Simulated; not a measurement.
# TiGe (model cell, started as wurtzite): heat capacity C_V against temperature, fitted and tested on a withheld row

System: TiGe (model cell, started as wurtzite), 2 Ti and 2 Ge in the cell, space group P6_3/mmc. Cell as run: a = 4.449, b = 4.449, c = 5.064 Å, angles 90.0, 90.0, 120.0°, 4 atoms. From the study “TiGe (model cell, started as wurtzite): from the cell to its phonons”.

Method: DFT PBE, scalar-relativistic, plane waves, PAW. Settings shared by all rows: cutoff 420 eV, 10×10×8 k-mesh, 2×2×2 q-mesh, Methfessel-Paxton occupations, smearing width 0.15 eV. The program's warnings: phonon interpolation lacks quadrupole term. The q mesh stands for a supercell only 8.9 Å across, so branches between the solved wavevectors are rough. The starting cell was built on a prototype and not taken from a measurement, so the phase need not exist. These are harmonic frequencies at zero temperature: anharmonic shifts, linewidths and thermal expansion are left out.

Harmonic thermodynamic functions per atom, from the density of states. Interpolated from a 2×2×2 q mesh, rough between the solved points.

Computed values, one withheld:

```tsv
temperature (K)	heat capacity C_V (J/mol-atom/K)
0	0.00
50	5.96
100	13.88
200	20.92
300	23.00
400	23.81
500	24.21
600	?
700	24.56
800	24.65
900	24.71
1000	24.76
```

Q: What heat capacity C_V should the row at temperature = 600 K hold? Fit a suitable law to the other rows.

**Law.** At high temperature the harmonic heat capacity approaches 3R as C_V = 3R (1 − Θ²/20T² + b/T⁴), a parabola in 1/T², with Θ the second-moment Debye temperature. Only rows above 0.85 × 3R are used. In symbols, C_V = c0 + c1 w + c2 w², w = 10⁴/T², with heat capacity C_V in J/mol-atom/K.

**Fit.** Least squares on 7 rows gives c0 = 24.944, c1 = -18.9426 and c2 = 13.0181.

```tsv
temperature (K)	w	computed	fit	computed − fit
300	0.11111	23.00	23.000	0.000
400	0.0625	23.81	23.811	-0.001
500	0.04	24.21	24.207	0.003
700	0.020408	24.56	24.563	-0.003
800	0.015625	24.65	24.651	-0.001
900	0.012346	24.71	24.712	-0.002
1000	0.01	24.76	24.756	0.004
```

The intercept, 24.94, stands against 3R = 24.94 J/(mol K). From the linear term, Θ = √(−20 × 10⁴ c1 / c0) = 390 K.

**Prediction.** At temperature = 600 K, w = 0.027778, so the law predicts 24.428 J/mol-atom/K. The computed value is 24.43 J/mol-atom/K, within one unit of its last digit of the prediction. The row lies between fitted rows, so this is an interpolation. The miss is of the size of the rounding of the printed values.

Run time: 2.3 min on 4 threads of AMD EPYC 9R45 (Zen 5), shared host (DFPT phonons, PBE, TiGe, 4 atoms, k-mesh 10×10×8, cutoff 420 eV, q-mesh 2×2×2).

[Logs are printed without paths, hosts, clocks, repeated set-up lines and the standing remarks that a program may print on its own settings, such as how far it seeks lower states.]

[Hosts, paths, dates, database ids (printed as entryN), source tags and the programs' standing remarks are cut or masked in the printed files.]
